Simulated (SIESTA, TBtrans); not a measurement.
# Transport through 9 atomic layers of InAs(001), As-terminated, between W(100) leads (relaxed at zero bias, lead layers held), part 3 of 3

Which level of theory is enough for the transmission of 9 atomic layers of InAs(001), As-terminated, between W(100) leads (relaxed at zero bias, lead layers held)? The current runs along the third cell vector; the first and last atoms are layers of the leads.

SIESTA 5.4.2 and TBtrans 5.4.2; PBE, numerical atomic orbitals (DZP), PseudoDojo norm-conserving files converted to PSML; other levels are named step by step (the session's first sound run).

So far, conductance (G₀): step 5 (T(E) at 0 V, case PBE, DZP, periodic) 0.117. Also open channels of the lead: step 5 2.57.

### Step 6. The junction at zero bias, case basis SZP

This step: PBE, numerical atomic orbitals (SZP), PseudoDojo norm-conserving files converted to PSML; periodic run of the junction (SIESTA 5.4.2).

Changed here: basis SZP. A smaller basis is cheaper as a rule and a larger one more complete; the conductance shows what that is worth. The electrode was run again at this level first.

DEV.fdf reads:

```
SystemLabel DEV
NumberOfAtoms 35
NumberOfSpecies 3
%block ChemicalSpeciesLabel
  1 74 W
  2 33 As
  3 49 In
%endblock ChemicalSpeciesLabel
LatticeConstant 1.0 Ang
%block LatticeVectors
  4.497199 0.000000 0.000000
  0.000000 4.497199 0.000000
  0.000000 0.000000 34.784923
%endblock LatticeVectors
AtomicCoordinatesFormat Ang
%block AtomicCoordinatesAndAtomicSpecies
  0.000000 0.000000 0.795000 1
  2.248600 2.248600 0.795000 1
  2.248600 0.000000 2.385000 1
  0.000000 2.248600 2.385000 1
  0.000000 0.000000 3.975000 1
  2.248600 2.248600 3.975000 1
  2.248600 0.000000 5.565000 1
  0.000000 2.248600 5.565000 1
  0.000001 0.000000 7.139007 1
  2.248600 2.248600 7.213206 1
  2.248600 0.000000 8.720785 1
  0.000000 2.248600 8.673775 1
  0.000000 0.000001 10.104126 2
  2.248600 0.000000 12.027283 3
  2.248600 2.248600 13.577472 2
  0.000000 2.248600 15.109191 3
  0.000000 0.000000 16.607843 2
  2.248600 0.000000 18.099938 3
  2.248600 2.248600 19.633007 2
  0.000000 2.248600 21.173545 3
  0.000000 0.000000 23.089260 2
  2.248600 0.000001 24.525506 1
  0.000000 2.248600 24.478127 1
  0.000001 0.000001 26.062502 1
  2.248600 2.248600 25.985667 1
  2.248600 0.000001 27.640731 1
  0.000000 2.248600 27.645741 1
  0.000000 0.000000 29.219923 1
  2.248600 2.248600 29.219923 1
  2.248600 0.000000 30.809923 1
  0.000000 2.248600 30.809923 1
  0.000000 0.000000 32.399923 1
  2.248600 2.248600 32.399923 1
  2.248600 0.000000 33.989923 1
  0.000000 2.248600 33.989923 1
%endblock AtomicCoordinatesAndAtomicSpecies
XC.Functional GGA
XC.Authors PBE
PAO.BasisSize SZP
PAO.EnergyShift 0.01 Ry
PAO.SplitNorm 0.15
Mesh.Cutoff 300 Ry
ElectronicTemperature 300 K
Spin non-polarized
MaxSCFIterations 200
SCF.MustConverge true
SCF.DM.Tolerance 0.0001
SCF.H.Tolerance 0.001 eV
SCF.Mixer.Method Pulay
SCF.Mixer.Weight 0.05
SCF.Mixer.History 10
WriteMullikenPop 1
%block kgrid.MonkhorstPack
  6 0 0 0.0
  0 6 0 0.0
  0 0 2 0.0
%endblock kgrid.MonkhorstPack
%block TS.Elecs
  Left
  Right
%endblock TS.Elecs
%block TS.Elec.Left
  HS ELEC.TSHS
  DM-init bulk
  chemical-potential Left
  semi-inf-direction -A3
  electrode-position 1
  bulk true
  Eta 0.0001 eV
  Out-of-core true
  tbt.Out-of-core false
%endblock TS.Elec.Left
%block TS.Elec.Right
  HS ELEC.TSHS
  DM-init bulk
  chemical-potential Right
  semi-inf-direction +A3
  electrode-position end -1
  bulk true
  Eta 0.0001 eV
  Out-of-core true
  tbt.Out-of-core false
%endblock TS.Elec.Right
%block TS.ChemPots
  Left
  Right
%endblock TS.ChemPots
%block TS.ChemPot.Left
  mu V/2
  contour.eq
    begin
      C-Left
      T-Left
    end
%endblock TS.ChemPot.Left
%block TS.Contour.C-Left
  part circle
  from -100.0 eV + V/2 to -10 kT + V/2
  points 40
  method g-legendre
%endblock TS.Contour.C-Left
%block TS.Contour.T-Left
  part tail
  from prev to inf
  points 10
  method g-fermi
%endblock TS.Contour.T-Left
%block TS.ChemPot.Right
  mu -V/2
  contour.eq
    begin
      C-Right
      T-Right
    end
%endblock TS.ChemPot.Right
%block TS.Contour.C-Right
  part circle
  from -100.0 eV - V/2 to -10 kT - V/2
  points 40
  method g-legendre
%endblock TS.Contour.C-Right
%block TS.Contour.T-Right
  part tail
  from prev to inf
  points 10
  method g-fermi
%endblock TS.Contour.T-Right
TS.Elecs.Neglect.Principal true
TS.Contours.Eq.Pole 2.5 eV
%block TS.Contours.nEq
  neq
%endblock TS.Contours.nEq
%block TS.Contour.nEq.neq
  part line
  from -|V|/2 - 5 kT to |V|/2 + 5 kT
  delta 0.02 eV
  method mid-rule
%endblock TS.Contour.nEq.neq
Diag.ParallelOverK true
SaveElectrostaticPotential true
DM.UseSaveDM true
SolutionMethod diagon
TS.HS.Save true
```

The run is started by

```sh
$ OMP_NUM_THREADS=1 mpirun -n 4 siesta DEV.fdf > szp.scf0.out
```

Log:

```text
[...]
initatomlists: Number of atoms, orbitals, and projectors:     35   464   994
siesta: k-grid: Number of k-points = 46
Attempting to read DM from file... Failed...
InitMesh: MESH = 48 x 48 x 384 = 884736
[...]
iscf     Eharris(eV)        E_KS(eV)     FreeEng(eV)     dDmax    Ef(eV) dHmax(eV)
[...]
scf:   24   -75289.305688   -75289.305684   -75289.334765  0.000081 -3.235822  0.001311
   scf:   25   -75289.305698   -75289.305691   -75289.334766  0.000058 -3.235772  0.001490
   scf:   26   -75289.305697   -75289.305694   -75289.334766  0.000021 -3.235776  0.001425
   scf:   27   -75289.305704   -75289.305699   -75289.334767  0.000026 -3.235765  0.000947
[...]
SCF Convergence by DM+H criterion
max |DM_out - DM_in|         :     0.0000262278
max |H_out - H_in|      (eV) :     0.0009466263
SCF cycle converged after 27 iterations
siesta:         Total =  -75289.305699
siesta:         Fermi =      -3.235765
Job completed
```

It took 3 min on 4 MPI ranks of Arm Neoverse V1, shared host; peak memory 1.4 GiB.

Numbers from this step:

| Item | Value |
| --- | --- |
| free energy | -75289.3348 eV |
| Fermi energy | -3.236 eV |
| orbitals | 464 |
| lead step | 0.06160 eV |

Counted from each run's Fermi level, the end layer's on-site energies lie 0.062 eV from those of the bulk electrode, a step that scatters a little. The largest force on an atom between the electrode layers is 0.46 eV/Å.

### Step 7. Transmission at zero bias, case basis SZP

This step: PBE, numerical atomic orbitals (SZP), PseudoDojo norm-conserving files converted to PSML; Hamiltonian of the periodic cell between leads' self-energies (TBtrans 5.4.2).

TBT.fdf reads:

```
TS.Voltage 0 eV
TBT.HS DEV.TSHS
%block TBT.k
  12 0 0 0.0
  0 12 0 0.0
  0 0 1 0.0
%endblock TBT.k
%block TBT.Contour.line
  from -1.02 eV to 1.02 eV
  delta 0.04 eV
  method mid-rule
%endblock TBT.Contour.line
TBT.T.Bulk true
TBT.DOS.Gf true
TBT.T.Eig 0
TBT.Elecs.Eta 0.0001 eV
%include DEV.fdf
```

The run is started by

```sh
$ OMP_NUM_THREADS=1 mpirun -n 4 tbtrans TBT.fdf > szp.tbt0.out
```

Log:

```text
[set-up: chosen lines alone; mixer, timer, moment and ruler lines and repeats of a warning are left out throughout]
                           *  WELCOME TO TBtrans  *
reinit: Reading from file TBT.fdf
reinit: System Label: DEV
tbt: Number of transport k-points = 74
tbt: Electronic temperature (reference)             =  300.0000 K
tbt: No applied bias
tbt:           >> Electrodes <<
tbt: >> Left
tbt:   Chemical shift                               =    0.000000 eV
tbt:   Electronic temperature                       =  300.000000 K
[...]
tbt:   Electronic temperature                       =  300.000000 K
tbt:   Electrode self-energy imaginary Eta          =  0.1000E-03 eV
ts:              >> TBtrans contour <<
 Left principal cell is perfect!
 Right principal cell is perfect!
Region (19): [A]-device
  [ 9 -- 27 ]
  [ 1 -- 8 ]
  [ 9 -- 14 ]
  [ 28 -- 35 ]
  [ 20 -- 27 ]
Region (4): [TRI] device region
tbt: [memory] sum of electrode and sparse: 11.267 MB
tbt: Estimated file size of DEV.TBT.nc: 6.732 MB
[...]
Currents (ensure entire Fermi function window):
Left -> Right, V [V] / I [A]:  0.00000     V /  0.00000     A
Left -> Right, V [V] / P [W]:  0.00000     V /  0.00000     W
```

Wall time 2.1 min (4 MPI ranks); peak memory 0.23 GiB.

Numbers from this step:

```
transmission at the Fermi level : 0.1316
open channels of the lead       : 2.595
conductance                     : 0.1188 G₀
conductance per area            : 4.55e13 S/m²
```

One spin. Transmission against energy, zero at the Fermi level:

| energy (eV) | transmission |
| --- | --- |
| -1.000 | 0.00722 |
| -0.920 | 0.00606 |
| -0.800 | 0.00927 |
| -0.720 | 0.0290 |
| -0.600 | 0.0768 |
| -0.520 | 0.0391 |
| -0.440 | 0.0577 |
| -0.320 | 0.108 |
| -0.280 | 0.118 |
| -0.240 | 0.101 |
| -0.160 | 0.0945 |
| -0.080 | 0.151 |
| -0.040 | 0.132 |
| 0.000 | 0.132 |
| 0.040 | 0.0936 |
| 0.160 | 0.0737 |
| 0.240 | 0.0473 |
| 0.320 | 0.0403 |
| 0.440 | 0.0471 |
| 0.520 | 0.0530 |
| 0.600 | 0.0604 |
| 0.720 | 0.0888 |
| 0.800 | 0.160 |
| 0.920 | 0.193 |
| 1.000 | 0.261 |

The conductance is 0.119 G0, 1.7 % over that of the case PBE, DZP, periodic. Per area that is a resistance of 0.0220 Ω µm².

### Step 8. Levels compared

This step: transmission of one junction over levels of basis, functional and code, with cost (SIESTA post-processed).

The levels are set side by side. They share one geometry, unless a row names other leads, so they differ by the settings that each row names.

Times from shared hosts. Ladder, by row:

| level | program | T at E_F, sum over listed spins | conductance (G0) | r.m.s. of T(E) from the first row | core-minutes, all zero-bias steps |
| --- | --- | --- | --- | --- | --- |
| PBE, DZP, periodic | TBtrans | 0.1319 | 0.1168 | 0 | 56.87 |
| basis SZP | TBtrans | 0.1316 | 0.1188 | 0.02011 | 21.65 |

1e-10 stands for smaller values and for energies where a level's lead has no channel. The transmission by energy, zero at the Fermi level:

| energy (eV) | PBE, DZP, periodic | basis SZP |
| --- | --- | --- |
| -1.000 | 0.00754 | 0.00722 |
| -0.920 | 0.00658 | 0.00606 |
| -0.800 | 0.0131 | 0.00927 |
| -0.720 | 0.0187 | 0.0290 |
| -0.600 | 0.0715 | 0.0768 |
| -0.520 | 0.0448 | 0.0391 |
| -0.440 | 0.0798 | 0.0577 |
| -0.320 | 0.119 | 0.108 |
| -0.240 | 0.0973 | 0.101 |
| -0.160 | 0.0937 | 0.0945 |
| -0.040 | 0.126 | 0.132 |
| 0.000 | 0.132 | 0.132 |
| 0.040 | 0.0952 | 0.0936 |
| 0.120 | 0.113 | 0.0923 |
| 0.160 | 0.0886 | 0.0737 |
| 0.240 | 0.0596 | 0.0473 |
| 0.320 | 0.0503 | 0.0403 |
| 0.440 | 0.0813 | 0.0471 |
| 0.480 | 0.100 | 0.0283 |
| 0.520 | 0.0888 | 0.0530 |
| 0.600 | 0.0811 | 0.0604 |
| 0.720 | 0.0943 | 0.0888 |
| 0.800 | 0.168 | 0.160 |
| 0.920 | 0.218 | 0.193 |
| 1.000 | 0.325 | 0.261 |

### Step 9. Summary of results

```
conductance, PBE, DZP, periodic                                                      : 0.117 G₀
conductance, basis SZP                                                               : 0.119 G₀
largest force component left on a free atom in the relaxation shown, at its settings : 0.0946 eV/Å
```

What this shows: The conductance is 0.117 G0 by PBE, DZP, periodic and spans 0.117 (PBE, DZP, periodic) to 0.119 G0 (basis SZP) over the 2 levels of the ladder counted here; side tests aren't counted. So the choice hardly matters here. In the case PBE, DZP, periodic the junction passes 4.7 % of what the lead's channels allow. Among rungs that give a conductance the cost spans 22 to 57 core-minutes on shared hosts, where costs within about 30 % count as alike and the number of cycles enters too; among the ladder's rungs the cheapest within 10 % of the conductance by PBE, DZP, periodic is basis SZP, a match at the Fermi level that need not hold over the whole curve. In the case PBE, DZP, periodic T(E) doesn't run one way near the Fermi level; it lies from 0.081 to 0.13 within 0.08 eV. The transverse mesh and the energy step were not refined, so the conductance is not shown to be converged. The join to the bulk electrodes is poor in 1 of the transmission runs shown, as the density of states beside them shows, so differences of a few per cent between cases aren't significant. The barrier is strained to the lead's lattice, with one termination and registry; semilocal functionals give it too small a gap. Spin-orbit coupling is left out. Of the session's 8 records, 1 is not shown: repeated electrode runs and relaxations, cycles of the same form as earlier ones, some side tests of settings, or summaries that rest on unsound runs.

[Logs are printed without paths, hosts, clocks, repeated set-up lines and the standing remarks that a program may print on its own settings, such as how far it seeks lower states.]

[Hosts, paths, dates, database ids (printed as entryN), source tags and the programs' standing remarks are cut or masked in the printed files.]

[The hand estimate by Mott's formula is printed only where it lies within 25 % of the full integral.]
